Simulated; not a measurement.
# Electron–phonon scattering in W (Im-3m), part 2 of 3

How good a conductor is W (Im-3m) when only phonons scatter, and how much computing does the answer need?

DFT PBE, scalar-relativistic, plane waves, PAW.

So far. Step 2 (Relaxation): The largest force is now zero by symmetry and the largest stress component 0.014 GPa, small enough for phonons. Step 3 (Phonons by linear response: q 2×2×2, k 8×8×8): Among the solved wavevectors the lowest mode, translations apart, is 120 cm⁻¹, so these are real on this k mesh. The relaxed cell has a = 3.185 Å (conventional setting).

### Step 4. Resistivity: q 2×2×2, k 8×8×8, scattering 12×12×12

A first run on coarse meshes.

Input file input.yaml:

```yaml
crystal:
  lattice:
    - [-1.592603731, 1.592603731, 1.592603731]
    - [1.592603731, -1.592603731, 1.592603731]
    - [1.592603731, 1.592603731, -1.592603731]
  atoms:
    - { symbol: W, position: [0.0, 0.0, 0.0] }
kpoints:
  mp_grid: { grid: [8, 8, 8] }
hamiltonian:
  xc: pbe
scf:
  occupations: { method: methfessel_paxton, width: 0.2 }
output:
  eigenvalues: true
phonons:
  method: dfpt
  qmesh: [2, 2, 2]
  temperatures: { t_max: 1000, t_step: 50 }
  qpath:
    path:
      - [[0.0, 0.0, 0.0], [0.5, -0.5, 0.5], [0.0, 0.0, 0.5], [0.0, 0.0, 0.0], [0.25, 0.25, 0.25], [0.5, -0.5, 0.5]]
      - [[0.25, 0.25, 0.25], [0.0, 0.0, 0.5]]
    npoints: 10
  electrical_resistivity:
    mesh: [12, 12, 12]
    temperatures: [20.0, 50.0, 80.0, 100.0, 150.0, 200.0, 273.0, 300.0, 400.0, 500.0, 600.0, 800.0]
  superconductivity: { mesh: [12, 12, 12], eliashberg_equations: false }
  electron_occupations: "off"
```

Launch:

```sh
$ dft run input.yaml --threads 4 --pin off --max-ram 10240MiB --backend cpu --events-out ev --progress --plain --runs-dir out
```

Numbers of over 12 decimals in the logs are rounded to 6 here.

What it wrote:

```text
[...]
Crystal: 1 atoms, lattice volume = 16.158 Å³
Basis set: ecut = 420 eV, 321 PW (Γ), exchange–correlation on 40×40×40 points (8 copies of the dense FFT grid, shifted against one another)
Bands: 11, of which v1, the nominal top of the filled ones, is band 7 counted from 1 (6 counted from 0)
Symmetry: 48 space group operations
k-points: 29 of 512
[...]
SCF iter   1: F=—  HF=-10384.824056 eV  |F-HF|=—  |Δ(HF+E_count)|=         —  Δρ=2.54e-3  dr2=2.88e-4  ethr=1.77e-3  ⟨swp⟩=5.0  Hψ=1688  notcnv=0
[...]
SCF iter   8: F=-10384.823700 eV  HF=-10384.823700 eV  |F-HF|=1.82e-12  |Δ(HF+E_count)|=  2.55e-11  S|Δr|=    0.00e0  Δρ=2.09e-8  dr2=1.62e-14  ethr=1.00e-12  ⟨swp⟩=6.1  Hψ=1264  notcnv=0
SCF 1 converged in 8 iterations: F = -10384.823700 eV  dr2 = 1.62e-14
[...]
SCF iter   1: F=—  HF=-10384.824056 eV  |F-HF|=—  |Δ(HF+E_count)|=         —  Δρ=2.54e-3  dr2=2.88e-4  ethr=1.77e-3  ⟨swp⟩=5.0  Hψ=1688  notcnv=0
[...]
SCF iter   8: F=-10384.823700 eV  HF=-10384.823700 eV  |F-HF|=1.82e-12  |Δ(HF+E_count)|=  2.55e-11  S|Δr|=    0.00e0  Δρ=1.79e-8  dr2=1.51e-14  ethr=1.00e-12  ⟨swp⟩=3.0  Hψ=725  notcnv=0
SCF 2 converged in 8 iterations: F = -10384.823700 eV  dr2 = 1.51e-14
[...]
SCF converged after 8 iterations
[...]
Free energy (F): -10384.823700 eV
[...]
Internal energy: -10384.827431 eV  (E = F + TS)
E sigma→0 (E₀):  -10384.824633 eV
Entropy (-TS):   0.003731 eV (3.731 meV/atom)
Fermi energy:    21.949228 eV
[...]
--- Band table (eV; the first three rows and the last of 29) ---
  k-point 0: bands = [... 3 lower, -15.6179, 12.6135, 20.9341, 20.9341, 20.9341, 24.3448, 24.3448, 36.6032]
  k-point 1: bands = [... 3 lower, -15.6187, 13.3281, 20.5203, 20.7940, 21.6417, 23.8230, 24.3640, 37.1200]
  k-point 2: bands = [... 3 lower, -15.6209, 14.9937, 19.6580, 20.3244, 23.6366, 23.7350, 24.5369, 36.7663]
  k-point 28: bands = [... 3 lower, -16.4694, 16.4513, 16.4513, 27.1634, 27.1634, 27.1634, 30.2311, 30.2311]
[...]
ASR residual: 2.522e-6 → 0.000e0 eV/Å²; symmetrization residual: 2.000e-13 eV/Å²
  ASR residual per site (eV/Å²): 2.52e-6
  Γ frequencies (cm⁻¹): 0.00 0.00 0.00
--- Phonons (arbitrary-q DFPT): 3 irreducible q on the 2×2×2 mesh ---
[...]
interpolated dispersion: 62 rows × 3 modes
[...]
--- Electrical resistivity: potentials and phonons of a 2×2×2 supercell ---
  scattering by harmonic phonons alone, with no dipole-dipole term; scattering by other electrons, impurities, surfaces and spin disorder is left out, and so is spin–orbit coupling
  the resistivity is that of a variational response, whose dependence on the energy is improved iteratively
  at the Fermi level of each mesh (of a tensor a third of its trace):
           mesh   spin    states/(eV spin)  plasma energy (eV)         λ      λ_tr    ħω_log (meV)
       12×12×12                     0.2333              7.3743    0.3128    0.3069          18.591
          6×6×6                     0.2042              6.6073    0.3070    0.2893          18.650
          3×3×3                     0.1743              6.2501    0.2141    0.2339          17.829
  resistivity on the deck's mesh, µΩ·cm:
     T (K)       trace/3  mesh converged            xx            yy            zz    lowest order   relaxation time
     20.00     2.3951e-3              no     2.3951e-3     2.3951e-3     2.3951e-3       4.9730e-3         3.3882e-3
     50.00     1.9435e-1              no     1.9435e-1     1.9435e-1     1.9435e-1       2.8303e-1         2.1261e-1
     80.00     8.0751e-1              no     8.0751e-1     8.0751e-1     8.0751e-1       9.7193e-1         8.5838e-1
    100.00      1.3212e0              no      1.3212e0      1.3212e0      1.3212e0        1.4978e0          1.3906e0
    150.00      2.6195e0              no      2.6195e0      2.6195e0      2.6195e0        2.8112e0          2.7286e0
    200.00      3.8477e0              no      3.8477e0      3.8477e0      3.8477e0        4.0752e0          3.9943e0
    273.00      5.5532e0              no      5.5532e0      5.5532e0      5.5532e0        5.8589e0          5.7534e0
    300.00      6.1683e0              no      6.1683e0      6.1683e0      6.1683e0        6.5076e0          6.3880e0
    400.00      8.4016e0              no      8.4016e0      8.4016e0      8.4016e0        8.8817e0          8.6935e0
    500.00      1.0584e1              no      1.0584e1      1.0584e1      1.0584e1        1.1230e1          1.0949e1
    600.00      1.2726e1              no      1.2726e1      1.2726e1      1.2726e1        1.3562e1          1.3164e1
    800.00      1.6901e1              no      1.6901e1      1.6901e1      1.6901e1        1.8195e1          1.7488e1
  mean free path at 20 K (of a tensor a third of its trace): 56181 nm by what each carries, 34167 by the Fermi surface alone
[...]
the resistivity times a path that all electrons share, by the Fermi surface of the deck's mesh alone (a third of the trace): 8.183e-16 Ω·m²
  not converged in the mesh (λ; λ_tr; the resistivity at 20 K by 4.22 %; the resistivity at 50 K by 24.19 %; the resistivity at 80 K by 21.05 %; the resistivity at 100 K by 20.63 %; the resistivity at 150 K by 20.17 %; the resistivity at 200 K by 19.76 %; the resistivity at 273 K by 19.52 %; the resistivity at 300 K by 19.48 %; the resistivity at 400 K by 19.66 %; the resistivity at 500 K by 19.95 %; the resistivity  [...]
  vibrations of 8 cells: unjudged by the run; compare a larger repeat
  the changes of the potential over all sites missed a rigid shift's by 0.00 % (the site terms' by 0.03 %)
  between the force constants' wavevectors the phonons are obtained by Fourier interpolation alone: phonons.electron_occupations is off
--- Superconductivity: potentials and phonons of a 2×2×2 supercell ---
  pairing by harmonic phonons, in the closed forms alone; spin fluctuations are left out, and so is spin–orbit coupling
           mesh         λ    ħω_log (meV)  μ* declared at (meV)
       12×12×12    0.3128          18.591               19.751
          6×6×6    0.3070          18.650               19.622
          3×3×3    0.2141          17.829               18.953
  λ by the species' shares of the modes' patterns: W 0.3128
  transition temperature on the deck's mesh (K), isotropic and anisotropic, restricted to the Fermi surface (FSR) and over the full bandwidth (FBW), and the last with the density of states resolved in a narrower window:
        μ*   McMillan   Allen–Dynes      iso. FSR      iso. FBW    aniso. FSR    aniso. FBW  narrow window
      0.08      0.335         0.339             -             -             -             -              -
      0.10      0.154         0.156             -             -             -             -              -
      0.12      0.057         0.058             -             -             -             -              -
      0.13      0.031         0.031             -             -             -             -              -
      0.14      0.015         0.015             -             -             -             -              -
      0.16      0.002         0.002             -             -             -             -              -
      0.20      0.000         0.000             -             -             -             -              -
  not judged without the Eliashberg equations: between neighbouring meshes, the two finest first, λ moves by 1.86 % and 30.25 %
  vibrations of 8 cells: unjudged by the run; compare a larger repeat
[...]
```

It took 16 s on 4 threads of Arm Neoverse V2, shared host; peak memory 0.47 GiB; 54 s of CPU time.

Numbers from this step:

```yaml
resistivity_at_300_k: 6.168 μΩ cm
coupling_constant_lambda: 0.3128
density_of_states_at_the_fermi_level: 0.2333 states/eV a spin and cell
log_mean_phonon_energy_omega_log: 18.59 meV
transport_coupling_constant_lambda_tr: 0.3069, 0.3069, 0.3069 (xx, yy, zz)
drude_plasma_energy: 7.374, 7.374, 7.374 eV (xx, yy, zz)
resistivity_times_mean_free_path: 8.183, 8.183, 8.183 × 10⁻¹⁶ Ω m² (xx, yy, zz)
second_moment_phonon_energy_omega: 19.75 meV
coupling_lambda_by_branch: 0.142, 0.0937, 0.077 (branches by rank of frequency)
```

The Eliashberg function α²F by phonon energy; read off at these points:

| phonon energy (meV) | α²F | α²F tr |
| --- | --- | --- |
| 1.5 | 0 | 0 |
| 2.0 | 6.3e-5 | 0 |
| 2.5 | 1.0e-4 | 9.2e-5 |
| 3.0 | 3.0e-4 | 1.0e-4 |
| 3.5 | 5.0e-4 | 2.0e-4 |
| 4.0 | 0.00103 | 4.5e-4 |
| 4.5 | 0.00141 | 6.1e-4 |
| 5.0 | 0.00247 | 0.00117 |
| 5.5 | 0.00292 | 0.00156 |
| 6.0 | 0.00347 | 0.00207 |
| 6.5 | 0.00405 | 0.00265 |
| 7.0 | 0.00474 | 0.00334 |
| 7.5 | 0.00595 | 0.00455 |
| 8.0 | 0.00671 | 0.00521 |
| 8.5 | 0.00776 | 0.00613 |
| 9.0 | 0.00900 | 0.00720 |
| 9.5 | 0.0108 | 0.00872 |
| 10.0 | 0.0128 | 0.0103 |
| 10.5 | 0.0156 | 0.0125 |
| 11.0 | 0.0190 | 0.0150 |
| 11.5 | 0.0236 | 0.0185 |
| 12.0 | 0.0303 | 0.0234 |
| 12.5 | 0.0374 | 0.0287 |
| 13.0 | 0.0472 | 0.0360 |
| 13.5 | 0.0576 | 0.0443 |
| 14.0 | 0.0734 | 0.0566 |
| 14.5 | 0.0985 | 0.0770 |
| 15.0 | 0.154 | 0.128 |
| 15.5 | 0.201 | 0.182 |
| 16.0 | 0.199 | 0.190 |
| 16.5 | 0.216 | 0.215 |
| 17.0 | 0.232 | 0.239 |
| 17.5 | 0.243 | 0.253 |
| 18.0 | 0.259 | 0.267 |
| 18.5 | 0.272 | 0.270 |
| 19.0 | 0.253 | 0.244 |
| 19.5 | 0.259 | 0.246 |
| 20.0 | 0.256 | 0.247 |
| 20.5 | 0.255 | 0.250 |
| 21.0 | 0.259 | 0.260 |
| 21.5 | 0.274 | 0.285 |
| 22.0 | 0.264 | 0.296 |
| 22.5 | 0.265 | 0.336 |
| 23.0 | 0.0797 | 0.0915 |
| 23.5 | 0.0953 | 0.120 |
| 24.0 | 0.134 | 0.161 |
| 24.5 | 0.153 | 0.176 |
| 25.0 | 0.245 | 0.256 |
| 25.5 | 0.412 | 0.391 |
| 26.0 | 0.278 | 0.279 |
| 26.5 | 0.160 | 0.158 |
| 27.0 | 0.106 | 0.102 |
| 27.5 | 0.0671 | 0.0583 |

Resistivity, by row:

| T (K) | ρ_xx (μΩ cm) | ρ_yy | ρ_zz | ρ by Ziman's lowest order, mean | ρ by relaxation times, mean | within 2 % of the coarser mesh |
| --- | --- | --- | --- | --- | --- | --- |
| 20 | 0.002395 | 0.002395 | 0.002395 | 0.004973 | 0.003388 | no |
| 50 | 0.1943 | 0.1943 | 0.1943 | 0.283 | 0.2126 | no |
| 80 | 0.8075 | 0.8075 | 0.8075 | 0.9719 | 0.8584 | no |
| 100 | 1.321 | 1.321 | 1.321 | 1.498 | 1.391 | no |
| 150 | 2.62 | 2.62 | 2.62 | 2.811 | 2.729 | no |
| 200 | 3.848 | 3.848 | 3.848 | 4.075 | 3.994 | no |
| 273 | 5.553 | 5.553 | 5.553 | 5.859 | 5.753 | no |
| 300 | 6.168 | 6.168 | 6.168 | 6.508 | 6.388 | no |
| 400 | 8.402 | 8.402 | 8.402 | 8.882 | 8.694 | no |
| 500 | 10.58 | 10.58 | 10.58 | 11.23 | 10.95 | no |
| 600 | 12.73 | 12.73 | 12.73 | 13.56 | 13.16 | no |
| 800 | 16.9 | 16.9 | 16.9 | 18.19 | 17.49 | no |

By its own test the run is not converged in the mesh. λ = 0.313 and 6.17 μΩ cm at 300 K. The run's own test puts 19 % between its two finest meshes on the component of the resistivity at 300 K that moves most, so it is not converged.

### Step 5. Coupling and resistivity: q 3×3×3, k 9×9×9, scattering 16×16×16

The next rung changes the q mesh, which sets the reach of the force constants and couplings; the k mesh of the density and its response; the scattering mesh, which samples the Fermi surface; the phonon self-energy between the q points, now taken in.

input.yaml, the sections that differ from step 4:

```yaml
kpoints:
  mp_grid: { grid: [9, 9, 9] }
phonons:
  method: dfpt
  qmesh: [3, 3, 3]
  temperatures: { t_max: 1000, t_step: 50 }
  qpath:
    path:
      - [[0.0, 0.0, 0.0], [0.5, -0.5, 0.5], [0.0, 0.0, 0.5], [0.0, 0.0, 0.0], [0.25, 0.25, 0.25], [0.5, -0.5, 0.5]]
      - [[0.25, 0.25, 0.25], [0.0, 0.0, 0.5]]
    npoints: 10
  electrical_resistivity:
    mesh: [16, 16, 16]
    temperatures: [20.0, 50.0, 80.0, 100.0, 150.0, 200.0, 273.0, 300.0, 400.0, 500.0, 600.0, 800.0]
  superconductivity: { mesh: [16, 16, 16] }
# crystal, hamiltonian, scf, output: as in step 4
```

What it wrote:

```text
[...]
Crystal: 1 atoms, lattice volume = 16.158 Å³
Basis set: ecut = 420 eV, 321 PW (Γ), exchange–correlation on 40×40×40 points (8 copies of the dense FFT grid, shifted against one another)
Bands: 11, of which v1, the nominal top of the filled ones, is band 7 counted from 1 (6 counted from 0)
Symmetry: 48 space group operations
k-points: 35 of 729
[...]
gaps at the Fermi level over the full bandwidth under μ* = 0.1, 0.028 K: 0.006 to 0.025 meV
  not converged in the mesh (λ): between neighbouring meshes, the two finest first, λ moves by 14.10 % and 24.51 % and the anisotropic transition temperature over the full bandwidth at μ* = 0.13 by nothing (neither mesh has one) and (not known); converged means that the two finest part by at most 2.00 % and 5.00 %
  vibrations of 27 cells: unjudged by the run; compare a larger repeat
[...]
[key lines of the parts left out:]
SCF converged after 7 iterations
Free energy (F): -10384.835629 eV
Fermi energy:    22.193916 eV
```

The job ended after 60 s (4 threads; peak memory 2.4 GiB).

This step gave:

- zero point energy: 0.02787 eV/cell
- highest frequency, solved or plainly interpolated: 204.2 cm⁻¹
- Debye temperature (second moment): 284 K
- resistivity at 300 K: 5.884 μΩ cm
- coupling constant λ: 0.2913
- density of states at the Fermi level: 0.2138 states/eV a spin and cell
- log mean phonon energy ħω_log: 18.42 meV
- transport coupling constant λ_tr: 0.2881, 0.2881, 0.2881 (xx, yy, zz)
- Drude plasma energy: 7.352, 7.352, 7.352 eV (xx, yy, zz)
- resistivity times mean free path: 8.526, 8.526, 8.526 × 10⁻¹⁶ Ω m² (xx, yy, zz)
- second-moment phonon energy ħω₂: 19.53 meV
- coupling λ by branch: 0.118, 0.0977, 0.0753 (branches by rank of frequency)

Phonon-limited, linearised Boltzmann equation on a 16x16x16 mesh. The resistivity, along x by temperature:

| temperature (K) | resistivity, along x (μΩ cm) |
| --- | --- |
| 20 | 0.00273 |
| 50 | 0.190 |
| 80 | 0.783 |
| 100 | 1.27 |
| 150 | 2.51 |
| 200 | 3.67 |
| 273 | 5.30 |
| 300 | 5.88 |
| 400 | 8.03 |
| 500 | 10.1 |
| 600 | 12.2 |
| 800 | 16.3 |

The run reports squared frequencies that differ by up to 31 % between the solve mesh and the fine mesh. Some states were left unconverged by the eigensolver. By its own test the run is not converged in the mesh. λ = 0.291 and 5.88 μΩ cm at 300 K, against 0.313 and 6.17 in the run with q 2×2×2, k 8×8×8, scattering 12×12×12 (-6.9 % and -4.6 %). The run's own test puts 14 % between its two finest meshes on the component of the resistivity at 300 K that moves most, more than that change. By the run's own test λ moves by 14 % between its two finest scattering meshes.

### Step 6. Coupling and resistivity: q 4×4×4, k 12×12×12, scattering 20×20×20

The next rung changes the q mesh, which sets the reach of the force constants and couplings; the k mesh of the density and its response; the scattering mesh, which samples the Fermi surface.

input.yaml, the sections that differ from step 5:

```yaml
kpoints:
  mp_grid: { grid: [12, 12, 12] }
phonons:
  method: dfpt
  qmesh: [4, 4, 4]
  temperatures: { t_max: 1000, t_step: 50 }
  qpath:
    path:
      - [[0.0, 0.0, 0.0], [0.5, -0.5, 0.5], [0.0, 0.0, 0.5], [0.0, 0.0, 0.0], [0.25, 0.25, 0.25], [0.5, -0.5, 0.5]]
      - [[0.25, 0.25, 0.25], [0.0, 0.0, 0.5]]
    npoints: 10
  electrical_resistivity:
    mesh: [20, 20, 20]
    temperatures: [20.0, 50.0, 80.0, 100.0, 150.0, 200.0, 273.0, 300.0, 400.0, 500.0, 600.0, 800.0]
  superconductivity: { mesh: [20, 20, 20] }
# crystal, hamiltonian, scf, output: as in step 5
```

What it wrote:

```text
[...]
Crystal: 1 atoms, lattice volume = 16.158 Å³
Basis set: ecut = 420 eV, 321 PW (Γ), exchange–correlation on 40×40×40 points (8 copies of the dense FFT grid, shifted against one another)
Bands: 11, of which v1, the nominal top of the filled ones, is band 7 counted from 1 (6 counted from 0)
Symmetry: 48 space group operations
k-points: 72 of 1728
[...]
none_found: no transition down to 0.1 K
[...]
not converged in the mesh (λ, the transition temperature): between neighbouring meshes, the two finest first, λ moves by 15.84 % and 3.20 % and the anisotropic transition temperature over the full bandwidth at μ* = 0.13 by (not known) and (not known); converged means that the two finest part by at most 2.00 % and 5.00 %
  vibrations of 64 cells: unjudged by the run; compare a larger repeat
[...]
[key lines of the parts left out:]
SCF converged after 8 iterations
Free energy (F): -10384.823681 eV
Fermi energy:    22.039552 eV
```

It took 2.2 min on 4 threads; peak memory 3.3 GiB; 8.4 min of CPU time.

This step gave:

```yaml
zero_point_energy: 0.02910 eV/cell
highest_frequency_solved_or_plainly_interpolated: 217.5 cm⁻¹
debye_temperature_second_moment: 298 K
resistivity_at_300_k: 5.747 μΩ cm
coupling_constant_lambda: 0.2929
density_of_states_at_the_fermi_level: 0.2156 states/eV a spin and cell
log_mean_phonon_energy_omega_log: 18.63 meV
transport_coupling_constant_lambda_tr: 0.2887, 0.2887, 0.2887 (xx, yy, zz)
drude_plasma_energy: 7.397, 7.397, 7.397 eV (xx, yy, zz)
resistivity_times_mean_free_path: 8.485, 8.485, 8.485 × 10⁻¹⁶ Ω m² (xx, yy, zz)
second_moment_phonon_energy_omega: 19.60 meV
coupling_lambda_by_branch: 0.122, 0.0946, 0.0764 (branches by rank of frequency)
```

The Eliashberg function α²F has structure finer than the step of the table below, so its rows give means over 1 meV, whole bins alone (the curve runs from 0.104 to 26.6 meV). Peaks (meV: height): α²F 19.9: 0.364, 25.1: 0.341; α²F tr 19.9: 0.369, 21.8: 0.282, 25.1: 0.309.

Table of Eliashberg function α²F by phonon energy; means over each step:

| phonon energy (meV) | α²F | α²F tr |
| --- | --- | --- |
| 1 | 7.2e-6 | 0 |
| 2 | 1.7e-4 | 2.0e-5 |
| 3 | 8.8e-4 | 2.2e-4 |
| 4 | 0.00159 | 5.7e-4 |
| 5 | 0.00247 | 0.00124 |
| 6 | 0.00335 | 0.00210 |
| 7 | 0.00437 | 0.00322 |
| 8 | 0.00556 | 0.00456 |
| 9 | 0.00720 | 0.00632 |
| 10 | 0.00953 | 0.00865 |
| 11 | 0.0131 | 0.0118 |
| 12 | 0.0190 | 0.0170 |
| 13 | 0.0285 | 0.0250 |
| 14 | 0.0426 | 0.0361 |
| 15 | 0.0662 | 0.0567 |
| 16 | 0.148 | 0.130 |
| 17 | 0.271 | 0.270 |
| 18 | 0.322 | 0.324 |
| 19 | 0.345 | 0.339 |
| 20 | 0.340 | 0.346 |
| 21 | 0.255 | 0.284 |
| 22 | 0.173 | 0.211 |
| 23 | 0.137 | 0.169 |
| 24 | 0.240 | 0.235 |
| 25 | 0.290 | 0.262 |
| 26 | 0.0840 | 0.0593 |

Some states were left unconverged by the eigensolver. By its own test the run is not converged in the mesh. λ = 0.293 and 5.75 μΩ cm at 300 K, against 0.291 and 5.88 in the run with q 3×3×3, k 9×9×9, scattering 16×16×16 (+0.5 % and -2.3 %). The run's own test puts 9 % between its two finest meshes on the component of the resistivity at 300 K that moves most, more than that change. By the run's own test λ moves by 16 % between its two finest scattering meshes.

(Continued in part 3 of 3.)

[Logs are printed without paths, hosts, clocks, repeated set-up lines and the standing remarks that a program may print on its own settings, such as how far it seeks lower states.]

[Hosts, paths, dates, database ids (printed as entryN), source tags and the programs' standing remarks are cut or masked in the printed files.]
